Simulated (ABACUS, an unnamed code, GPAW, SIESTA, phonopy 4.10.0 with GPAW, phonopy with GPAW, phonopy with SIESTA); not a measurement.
**Li3Os (Pm-3m): zone-centre modes from displaced atoms**

Wanted: relaxed cell and Γ modes of Li3Os (Pm-3m), from more than one program.

Main program and level: GPAW 26.7.0; DFT LDA, scalar-relativistic, plane waves, GPAW PAW setups (first level).

The structure was built from a prototype and need not be the compound's stable phase.

### Step 1. The structure

The structure is cubic, space group Pm-3m (No. 221). The conventional cell has a = 4.199 Å, b = 4.199 Å, c = 4.199 Å, α = 90.00°, β = 90.00°, γ = 90.00°. Os has 12 Li at 2.97 Å nearest. Nearest to Li lie 4 Os at 2.97 Å and 8 Li at 2.97 Å. Farther neighbours are not listed.

Coordinates:

```cif
data_structure
_symmetry_space_group_name_H-M 'P 1'
_symmetry_Int_Tables_number 1
_cell_length_a 4.1986
_cell_length_b 4.1986
_cell_length_c 4.1986
_cell_angle_alpha 90.000
_cell_angle_beta 90.000
_cell_angle_gamma 90.000
_cell_volume 74.02
loop_
_atom_site_label
_atom_site_type_symbol
_atom_site_fract_x
_atom_site_fract_y
_atom_site_fract_z
_atom_site_occupancy
Os1 Os 0.00000 0.00000 0.00000 1
Li2 Li 0.00000 0.50000 0.50000 1
Li3 Li 0.50000 0.00000 0.50000 1
Li4 Li 0.50000 0.50000 0.00000 1
```

### Step 2. A probe with smearing

A cheap run with smearing and empty bands tells whether the crystal has a gap, which sets the smearing width and the k meshes later on.

This step: DFT LDA, scalar-relativistic, plane waves, PAW; PAW set soft_1 (unnamed code).

Contents of input.yaml:

```yaml
crystal:
  lattice:
    - [4.19863901, 0.0, 0.0]
    - [0.0, 4.19863901, 0.0]
    - [0.0, 0.0, 4.19863901]
  atoms:
    - { symbol: Os, position: [0.0, 0.0, 0.0] }
    - { symbol: Li, position: [0.0, 0.5, 0.5] }
    - { symbol: Li, position: [0.5, 0.0, 0.5] }
    - { symbol: Li, position: [0.5, 0.5, 0.0] }
kpoints:
  mp_grid: { grid: [4, 4, 4] }
hamiltonian:
  xc: lda
  pseudopotentials: { kind: paw, paw: { folder: soft_1 }, xc_functional: pbe }
scf:
  occupations: { method: gaussian, width: 0.1 }
output:
  forces: true
  stress: true
  eigenvalues: true
```

The run is started by

```
dft run input.yaml --threads 2 --pin off --max-ram 5120MiB --backend cpu --events-out ev --progress --plain --runs-dir out
```

Numbers of over 12 decimals in the logs are rounded to 6 here.

The log of the run:

```text
Engine: dft, x86_64-unknown-linux-gnu
Pseudopotentials: kind: paw
Pseudopotential: Os, paw, valence charge 16, recommended cutoff 420 eV (normal), soft_1/Os.paw
Pseudopotential: Li, paw, valence charge 3, recommended cutoff 420 eV (normal), soft_1/Li.paw
Functional definition: SPW92
  exchange = slater_x
  correlation = pw_c
Crystal: 4 atoms, lattice volume = 74.016 Å³
Basis set: ecut = 420 eV, 1419 PW (Γ)
Bands: 17, of which v1, the nominal top of the filled ones, is band 13 counted from 1 (12 counted from 0)
Symmetry: 48 space group operations
Space group: Pm-3m (ITA 221), of the structure as read, at distance tolerance 4.2e-5 Å
k-points: 10 of 64
Non-local potential: Os, projectors of the file, l = 0: 3, l = 1: 2, l = 2: 2, l = 3: 1
Non-local potential: Li, projectors of the file, l = 0: 3, l = 1: 2, l = 2: 1
PAW form: soft (Blöchl's): semilocal exchange-correlation on the pseudo side does not see the compensation charge
[...]
E_smearing   = -0.018911  (= −TS)
  E_closure    = 0.000000  (closes the sum)
  Σ components = -11720.753883   (vs F -11720.753883, Δ=0.00e0)
--- Forces (eV/Å), atoms counted from 1 ---
  atom   1  Os     0.00000000    -0.00000000     0.00000000
  atom   2  Li     0.00000000     0.00000000     0.00000000
  atom   3  Li     0.00000000    -0.00000000     0.00000000
  atom   4  Li    -0.00000000     0.00000000     0.00000000
  max |Σ_I F_I| component: 7.40e-30 eV/Å
--- Stress (GPa, compression-positive) ---
      -12.237762       0.000000       0.000000
        0.000000     -12.237762      -0.000000
        0.000000       0.000000     -12.237762
  P = ⅓ Tr σ = -12.2378 GPa (-122.378 kbar)
--- Band table (eV; the first three rows and the last of 10) ---
  k-point 0: bands = [... 9 lower, 3.4526, 4.5284, 4.5284, 4.5284, 6.9227, 6.9227, 6.9227, 9.1520]
  k-point 1: bands = [... 9 lower, 3.5131, 4.1362, 4.1362, 4.5523, 5.3997, 7.8457, 7.8457, 10.3793]
  k-point 2: bands = [... 9 lower, 3.3815, 3.8541, 3.8541, 4.5764, 4.7452, 9.2842, 9.2842, 10.1510]
  k-point 9: bands = [... 9 lower, 3.5662, 4.8347, 4.8347, 5.0365, 5.1816, 5.2523, 5.2523, 5.2523]
[key lines of the parts left out:]
SCF converged after 8 iterations
Free energy (F): -11720.753883 eV
Fermi energy:    4.608466 eV
```

Elapsed: 0.76 s, on 2 threads of AMD EPYC 7B13 (Zen 3), shared host; peak memory 0.32 GiB.

Numbers from this step:

| Property | Result |
| --- | --- |
| pressure | -12.24 GPa |
| volume per atom | 18.50 Å³ |
| gap on the k-mesh | 0 eV |

No gap opens on this mesh, so smearing is kept; the start stands at -12 GPa.

### Step 3. Relaxing the cell, ABACUS LDA

A level has its own equilibrium cell, which is sought here; levels that aren't relaxed below take the first one's cell. Plane waves with PseudoDojo NC potentials: the basis doesn't move with the atoms and converges with the cutoff.

This step: DFT LDA, scalar-relativistic, plane waves, PseudoDojo norm-conserving pseudopotentials (ABACUS 3.10.1).

Contents of relax.py:

```python
import os
import numpy as np
from ase.io import read, write
import re
import subprocess
from ase.calculators.calculator import Calculator, all_changes
from ase.data import atomic_masses, atomic_numbers
from ase.units import Bohr, GPa
from ase.constraints import FixSymmetry
from ase.optimize import BFGS
from ase.filters import FrechetCellFilter

INPUT = """INPUT_PARAMETERS
calculation scf
basis_type pw
dft_functional lda
ecutwfc 77.0
pseudo_dir ../pseudo
smearing_method fd
smearing_sigma 0.00735
scf_thr 1e-10
scf_nmax 200
mixing_type broyden
mixing_beta 0.5
symmetry 1
cal_force 1
cal_stress 1
"""
KPT = "K_POINTS\n0\nGamma\n10 10 10 0 0 0\n"


class Abacus(Calculator):
    implemented_properties = ['energy', 'free_energy', 'forces', 'stress']

    def calculate(self, atoms=None, properties=None, system_changes=all_changes):
        super().calculate(atoms, properties, system_changes)
        a, d = self.atoms, self.directory
        elements = list(dict.fromkeys(a.symbols))
        stru = 'ATOMIC_SPECIES\n' + ''.join(f'{e} {atomic_masses[atomic_numbers[e]]:.4f} {e}.upf\n' for e in elements)
        stru += f'\nLATTICE_CONSTANT\n{1 / Bohr:.10f}\n\nLATTICE_VECTORS\n' + ''.join('%.10f %.10f %.10f\n' % tuple(v) for v in a.cell)
        stru += '\nATOMIC_POSITIONS\nDirect\n'
        for e in elements:
            x = a.get_scaled_positions(wrap=False)[a.symbols == e]
            stru += f'\n{e}\n0.0\n{len(x)}\n' + ''.join('%.10f %.10f %.10f 1 1 1\n' % tuple(v) for v in x)
        os.makedirs(d, exist_ok=True)
        for name, text in (('INPUT', INPUT), ('KPT', KPT), ('STRU', stru)):
            open(f'{d}/{name}', 'w').write(text)
        subprocess.run('abacus > abacus.out', shell=True, cwd=d, check=True)
        log = open(f'{d}/OUT.ABACUS/running_scf.log').read()
        if 'convergence has not been achieved' in log:
            raise RuntimeError('SCF not converged')
        rows = lambda head, n, k: np.array([l.split()[-3:] for l in log.split(head)[-1].split('\n') if len(l.split()) == k and re.search(r'\d\.\d', l)][:n], float)
        self.results['energy'] = self.results['free_energy'] = float(re.findall(r'!FINAL_ETOT_IS\s+(\S+)', log)[-1])
        self.results['forces'] = rows('TOTAL-FORCE (eV/Angstrom)', len(a), 4)
        if 'TOTAL-STRESS' in log:
            self.results['stress'] = -rows('TOTAL-STRESS (KBAR)', 3, 3).flat[[0, 4, 8, 5, 2, 1]] * 0.1 * GPa


def calculator(label):
    return Abacus(directory=label)

atoms = read('POSCAR')
atoms.set_constraint(FixSymmetry(atoms, symprec=1e-3))
atoms.calc = calculator('relax')
opt = BFGS(FrechetCellFilter(atoms), trajectory='relax.traj')
if not opt.run(fmax=0.002, steps=80):
    raise RuntimeError('relaxation not converged')
print('cell', atoms.cell.cellpar().round(4), 'volume per atom', round(atoms.get_volume() / len(atoms), 4))
```

Contents of POSCAR:

```
Os Li
 1.0000000000000000
     4.1986390099999999    0.0000000000000000    0.0000000000000000
     0.0000000000000000    4.1986390099999999    0.0000000000000000
     0.0000000000000000    0.0000000000000000    4.1986390099999999
 Os  Li 
   1   3
Direct
  0.0000000000000000  0.0000000000000000  0.0000000000000000
  0.0000000000000000  0.5000000000000000  0.5000000000000000
  0.5000000000000000  0.0000000000000000  0.5000000000000000
  0.5000000000000000  0.5000000000000000  0.0000000000000000
```

The run is started by

```
OMP_NUM_THREADS=2 python relax.py
```

The log of the run:

```text
Info: Local MPI proc number: 1,OpenMP thread number: 2,Total thread number: 2,Local thread limit: 128
```

The run was cut off at its time limit.

The time allotted to this level ran out, so this level gives no phonons.

### Step 4. Relaxing the cell, GPAW LDA

A level has its own equilibrium cell, which is sought here; levels that aren't relaxed below take the first one's cell. Plane waves don't move with the atoms and converge with the cutoff; the PAW setups add fixed atomic parts.

This step: DFT LDA, scalar-relativistic, plane waves, GPAW PAW setups (GPAW 26.7.0).

Contents of relax.py:

```python
import os
import numpy as np
from ase.io import read, write
from gpaw import GPAW, PW, FermiDirac
from ase.constraints import FixSymmetry
from ase.optimize import BFGS
from ase.filters import FrechetCellFilter

def calculator(label):
    return GPAW(mode=PW(850), xc='LDA', kpts={'size': (10, 10, 10), 'gamma': True}, occupations=FermiDirac(0.1),
                convergence={'forces': 1e-4, 'density': 1e-7}, maxiter=200, txt=label + '.txt')

atoms = read('POSCAR')
atoms.set_constraint(FixSymmetry(atoms, symprec=1e-3))
atoms.calc = calculator('relax')
opt = BFGS(FrechetCellFilter(atoms), trajectory='relax.traj')
if not opt.run(fmax=0.002, steps=80):
    raise RuntimeError('relaxation not converged')
print('cell', atoms.cell.cellpar().round(4), 'volume per atom', round(atoms.get_volume() / len(atoms), 4))
```

POSCAR is that of step 3.

The run is started by

```
mpirun -n 2 gpaw python relax.py
```

The log of the run:

```text
[clock times left out]
Step          Energy          fmax
BFGS:    0      -15.108857        1.357511
BFGS:    1      -15.187078        1.331370
BFGS:    2      -15.889221        0.984505
BFGS:    3      -16.334563        0.468070
BFGS:    4      -16.419801        0.187920
BFGS:    5      -16.432596        0.020895
BFGS:    6      -16.432764        0.000798
cell [ 3.6557  3.6557  3.6557 90.     90.     90.    ] volume per atom 12.2135
cell [ 3.6557  3.6557  3.6557 90.     90.     90.    ] volume per atom 12.2135
```

Relaxation path:

```
step  energy less that of the first step (eV)  volume (Å³)
   1                                   0.0000        74.02
   2                                  -0.0782        72.95
   3                                  -0.7804        62.79
   4                                  -1.2257        54.04
   5                                  -1.3109        47.17
   6                                  -1.3237        49.04
   7                                  -1.3239        48.85
```

```
     cell as run  before  after   change
           a (Å)   4.199  3.656  -12.9 %
           b (Å)   4.199  3.656  -12.9 %
           c (Å)   4.199  3.656  -12.9 %
volume (Å³/atom)   18.50  12.21  -34.0 %
```

Final coordinates:

```xyz
4
Lattice="3.6557 0.0000 0.0000 0.0000 3.6557 0.0000 0.0000 0.0000 3.6557" Properties=species:S:1:pos:R:3 pbc="T T T"
Os    0.0000    0.0000    0.0000
Li    0.0000    1.8278    1.8278
Li    1.8278    0.0000    1.8278
Li    1.8278    1.8278    0.0000
```

Numbers from this step:

```
volume per atom : 12.21 Å³
```

The cutoff is raised for this step, since the stress converges more slowly than the forces and a low one would shrink the cell.

### Step 5. Forces on displaced atoms, GPAW LDA (own cell)

At the zone centre all cells move alike, so single atoms of the unit cell are moved, by 0.03 Å along the few directions that symmetry leaves unlike.

Contents of forces.py:

```python
import os
import numpy as np
from ase.io import read, write
from gpaw import GPAW, PW, FermiDirac
from glob import glob
from ase.parallel import parprint, world

def calculator(label):
    return GPAW(mode=PW(650), xc='LDA', kpts={'size': (10, 10, 10), 'gamma': True}, occupations=FermiDirac(0.1),
                convergence={'forces': 1e-4, 'density': 1e-7}, maxiter=200, txt=label + '.txt')

forces = []
for name in sorted(glob('POSCAR-*')):
    atoms = read(name, format='vasp')
    atoms.calc = calculator(name.replace('POSCAR', 'disp'))
    forces.append(atoms.get_forces())
    parprint(name, 'energy', round(atoms.get_potential_energy(), 6), 'eV  largest force', round(float(abs(forces[-1]).max()), 5), 'eV/A', flush=True)
if world.rank == 0:
    np.save('forces.npy', np.array(forces))
```

Contents of POSCAR:

```
Os Li
 1.0000000000000000
     3.6556641000000010    0.0000000000000000    0.0000000000000000
     0.0000000000000000    3.6556641000000010    0.0000000000000000
     0.0000000000000000    0.0000000000000000    3.6556641000000010
 Os  Li 
   1   3
Direct
  0.0000000000000000  0.0000000000000000  0.0000000000000000
  0.0000000000000000  0.5000000000000000  0.5000000000000000
  0.5000000000000000  0.0000000000000000  0.5000000000000000
  0.5000000000000000  0.5000000000000000  0.0000000000000000
```

Contents of displace.py:

```python
import phonopy
from phonopy.interface.calculator import read_crystal_structure, write_supercells_with_displacements

cell, info = read_crystal_structure('POSCAR', interface_mode='vasp')
ph = phonopy.Phonopy(cell, supercell_matrix=[1, 1, 1], primitive_matrix='P')
ph.generate_displacements(distance=0.03)
write_supercells_with_displacements('vasp', ph.supercell, ph.supercells_with_displacements)
ph.save('phonopy_disp.yaml')
print(len(ph.supercells_with_displacements), 'displaced supercells of', len(ph.supercell), 'atoms')
```

The run is started by

```
python displace.py
mpirun -n 2 gpaw python forces.py
```

The log of the run:

```text
POSCAR-001 energy -16.386034 eV  largest force 0.23365 eV/A
POSCAR-002 energy -16.387636 eV  largest force 0.11027 eV/A
```

Worked out from the results:

```yaml
net_force_left_over_by_displaced_cell: 0, 0 eV/Å
```

The largest force components lie between 0.11 and 0.23 eV/Å. The forces are taken at 650 eV, well under the cutoff of the relaxation, so they carry a larger basis error.

### Step 6. Force constants by phonopy, GPAW LDA (own cell)

Forces over shifts give the constants, symmetry fills in the rest, and the drift of the forces is removed so that the acoustic modes vanish at Γ.

Contents of phonons.py:

```python
import numpy as np
import phonopy

ph = phonopy.load('phonopy_disp.yaml', produce_fc=False, is_nac=False)
f = np.load('forces.npy')
ph.forces = f - f.mean(axis=1, keepdims=True)
ph.produce_force_constants()
ph.symmetrize_force_constants()
ph.run_qpoints([[0, 0, 0]])
print('THz', np.round(ph.qpoints.frequencies[0], 3))
ph.set_irreps([0, 0, 0], degeneracy_tolerance=0.05)
ph.show_irreps()
```

The run is started by

```
python phonons.py
```

The log of the run:

```text
THz [ 0.     0.     0.     8.584  8.584  8.584 13.28  13.28  13.28  15.647
 15.647 15.647]

-------------------------------
  Irreducible representations
-------------------------------
q-point: [0. 0. 0.]
Point group: m-3m
Point group at q-point: m-3m

Original rotation matrices:

     1         2         3         4         5         6
 --------  --------  --------  --------  --------  --------
  1  0  0  -1  0  0   0 -1  0   0  1  0  -1  0  0   1  0  0
  0  1  0   0 -1  0   1  0  0  -1  0  0   0 -1  0   0  1  0
  0  0  1   0  0 -1   0  0  1   0  0 -1   0  0  1   0  0 -1

     7         8         9        10        11        12
 --------  --------  --------  --------  --------  --------
  0  1  0   0 -1  0   1  0  0  -1  0  0   0 -1  0   0  1  0
 -1  0  0   1  0  0   0 -1  0   0  1  0  -1  0  0   1  0  0
  0  0  1   0  0 -1   0  0 -1   0  0  1   0  0 -1   0  0  1

    13        14        15        16        17        18
 --------  --------  --------  --------  --------  --------
 -1  0  0   1  0  0   0  1  0   0 -1  0   0  0  1   0  0 -1
  0  1  0   0 -1  0   1  0  0  -1  0  0   1  0  0  -1  0  0
  0  0 -1   0  0  1   0  0 -1   0  0  1   0  1  0   0 -1  0

    19        20        21        22        23        24
 --------  --------  --------  --------  --------  --------
  0  0  1   0  0 -1   0  0  1   0  0 -1   0  0  1   0  0 -1
  0 -1  0   0  1  0  -1  0  0   1  0  0   0  1  0   0 -1  0
  1  0  0  -1  0  0   0 -1  0   0  1  0  -1  0  0   1  0  0

    25        26        27        28        29        30
 --------  --------  --------  --------  --------  --------
  0  0 -1   0  0  1   0  0 -1   0  0  1   0  0 -1   0  0  1
  1  0  0  -1  0  0   0 -1  0   0  1  0  -1  0  0   1  0  0
  0 -1  0   0  1  0  -1  0  0   1  0  0   0  1  0   0 -1  0

    31        32        33        34        35        36
 --------  --------  --------  --------  --------  --------
  0  0 -1   0  0  1   0  1  0   0 -1  0   1  0  0  -1  0  0
[...]
37        38        39        40        41        42
 --------  --------  --------  --------  --------  --------
[...]
43        44        45        46        47        48
 --------  --------  --------  --------  --------  --------
[...]
Transformation matrix:

 1.000  0.000  0.000
 0.000  1.000  0.000
 0.000  0.000  1.000

Rotation matrices after transformation matrix:

     E         i        C4        S4       C4^2       sgh
 --------  --------  --------  --------  --------  --------
[...]
C4        S4       C4^2       sgh       C2        sgd
 --------  --------  --------  --------  --------  --------
[...]
C4^2       sgh       C2        sgd       C3        S6
 --------  --------  --------  --------  --------  --------
[...]
C2        sgd       C3        S6        C4        S4
 --------  --------  --------  --------  --------  --------
[...]
C3        S6        C2        sgd       C3        S6
 --------  --------  --------  --------  --------  --------
[...]
C4        S4        C3        S6        C4        S4
 --------  --------  --------  --------  --------  --------
[...]
0  1  0   0 -1  0   0  0  1   0  0 -1   0  0  1   0  0 -1
  1  0  0  -1  0  0   1  0  0  -1  0  0   0 -1  0   0  1  0

    C3        S6        C2        sgd       C3        S6
 --------  --------  --------  --------  --------  --------
  0 -1  0   0  1  0  -1  0  0   1  0  0   0 -1  0   0  1  0
  0  0  1   0  0 -1   0  0  1   0  0 -1   0  0 -1   0  0  1
 -1  0  0   1  0  0   0  1  0   0 -1  0   1  0  0  -1  0  0

    C2        sgd       C3        S6        C4        S4
 --------  --------  --------  --------  --------  --------
 -1  0  0   1  0  0   0  1  0   0 -1  0   1  0  0  -1  0  0
  0  0 -1   0  0  1   0  0 -1   0  0  1   0  0 -1   0  0  1
  0 -1  0   0  1  0  -1  0  0   1  0  0   0  1  0   0 -1  0

Character table:

  1 (  -0.000): T1u
    ( 3,   0.0) ( 3, 180.0) ( 1,   0.0) ( 1, 180.0) ( 1, 180.0) ( 1,   0.0)
    ( 1,   0.0) ( 1, 180.0) ( 1, 180.0) ( 1,   0.0) ( 1, 180.0) ( 1,   0.0)
    ( 1, 180.0) ( 1,   0.0) ( 1, 180.0) ( 1,   0.0) ( 0,   0.0) ( 0,   0.0)
    ( 1, 180.0) ( 1,   0.0) ( 0,   0.0) ( 0,   0.0) ( 1,   0.0) ( 1, 180.0)
    ( 0,   0.0) ( 0,   0.0) ( 1, 180.0) ( 1,   0.0) ( 0,   0.0) ( 0,   0.0)
    ( 1,   0.0) ( 1, 180.0) ( 0,   0.0) ( 0,   0.0) ( 1,   0.0) ( 1, 180.0)
    ( 0,   0.0) ( 0,   0.0) ( 1, 180.0) ( 1,   0.0) ( 0,   0.0) ( 0,   0.0)
    ( 1, 180.0) ( 1,   0.0) ( 0,   0.0) ( 0,   0.0) ( 1,   0.0) ( 1, 180.0)

  4 (   8.584): T1u
    ( 3,   0.0) ( 3, 180.0) ( 1,   0.0) ( 1, 180.0) ( 1, 180.0) ( 1,   0.0)
    ( 1,   0.0) ( 1, 180.0) ( 1, 180.0) ( 1,   0.0) ( 1, 180.0) ( 1,   0.0)
    ( 1, 180.0) ( 1,   0.0) ( 1, 180.0) ( 1,   0.0) ( 0,   0.0) ( 0,   0.0)
    ( 1, 180.0) ( 1,   0.0) ( 0,   0.0) ( 0,   0.0) ( 1,   0.0) ( 1, 180.0)
    ( 0,   0.0) ( 0,   0.0) ( 1, 180.0) ( 1,   0.0) ( 0,   0.0) ( 0,   0.0)
    ( 1,   0.0) ( 1, 180.0) ( 0,   0.0) ( 0,   0.0) ( 1,   0.0) ( 1, 180.0)
    ( 0,   0.0) ( 0,   0.0) ( 1, 180.0) ( 1,   0.0) ( 0,   0.0) ( 0,   0.0)
    ( 1, 180.0) ( 1,   0.0) ( 0,   0.0) ( 0,   0.0) ( 1,   0.0) ( 1, 180.0)

  7 (  13.280): T2u
[...]
10 (  15.647): T1u
    ( 3,   0.0) ( 3, 180.0) ( 1,   0.0) ( 1, 180.0) ( 1, 180.0) ( 1,   0.0)
    ( 1,   0.0) ( 1, 180.0) ( 1, 180.0) ( 1,   0.0) ( 1, 180.0) ( 1,   0.0)
    ( 1, 180.0) ( 1,   0.0) ( 1, 180.0) ( 1,   0.0) ( 0,   0.0) ( 0,   0.0)
    ( 1, 180.0) ( 1,   0.0) ( 0,   0.0) ( 0,   0.0) ( 1,   0.0) ( 1, 180.0)
    ( 0,   0.0) ( 0,   0.0) ( 1, 180.0) ( 1,   0.0) ( 0,   0.0) ( 0,   0.0)
    ( 1,   0.0) ( 1, 180.0) ( 0,   0.0) ( 0,   0.0) ( 1,   0.0) ( 1, 180.0)
    ( 0,   0.0) ( 0,   0.0) ( 1, 180.0) ( 1,   0.0) ( 0,   0.0) ( 0,   0.0)
    ( 1, 180.0) ( 1,   0.0) ( 0,   0.0) ( 0,   0.0) ( 1,   0.0) ( 1, 180.0)
```

Numbers from this step:

```yaml
highest_optical_zone_centre_mode_no_lo_to_term: 521.9 cm⁻¹
lowest_optical_zone_centre_mode: 286.3 cm⁻¹
```

No LO-TO term; unit eigenvectors of the mass-weighted matrix. The modes at Γ (shares of kinetic energy by element, %):

```
mode  frequency (cm⁻¹)  symmetry  Os %  Li %
   1               0.0       T1u    90    10
   2               0.0       T1u    90    10
   3               0.0       T1u    90    10
   4             286.3       T1u     8    92
   5             286.3       T1u     8    92
   6             286.3       T1u     8    92
   7             443.0       T2u     0   100
   8             443.0       T2u     0   100
   9             443.0       T2u     0   100
  10             521.9       T1u     2    98
  11             521.9       T1u     2    98
  12             521.9       T1u     2    98
```

Displacements in mode 4 (286.3 cm⁻¹), the largest set to 1:
```
Os1  0.00 -0.07  0.01
Li2  0.05  0.41 -0.07
Li3  0.02  1.00 -0.07
Li4  0.02  0.41 -0.17
```

Displacements in mode 12 (521.9 cm⁻¹), the largest set to 1:
```
Os1  0.00 -0.04  0.00
Li2  0.00  1.00 -0.06
Li3  0.00 -0.89 -0.06
Li4  0.00  1.00  0.06
```

The lowest optical mode at Γ lies at 286 cm⁻¹.

[end of part 1 of 2]

[Host names and launcher messages were left out of these logs when they were recorded.]

[Logs are printed without paths, hosts, clocks, repeated set-up lines and the standing remarks that a program may print on its own settings, such as how far it seeks lower states.]

[Hosts, paths, dates, database ids (printed as entryN), source tags and the programs' standing remarks are cut or masked in the printed files.]
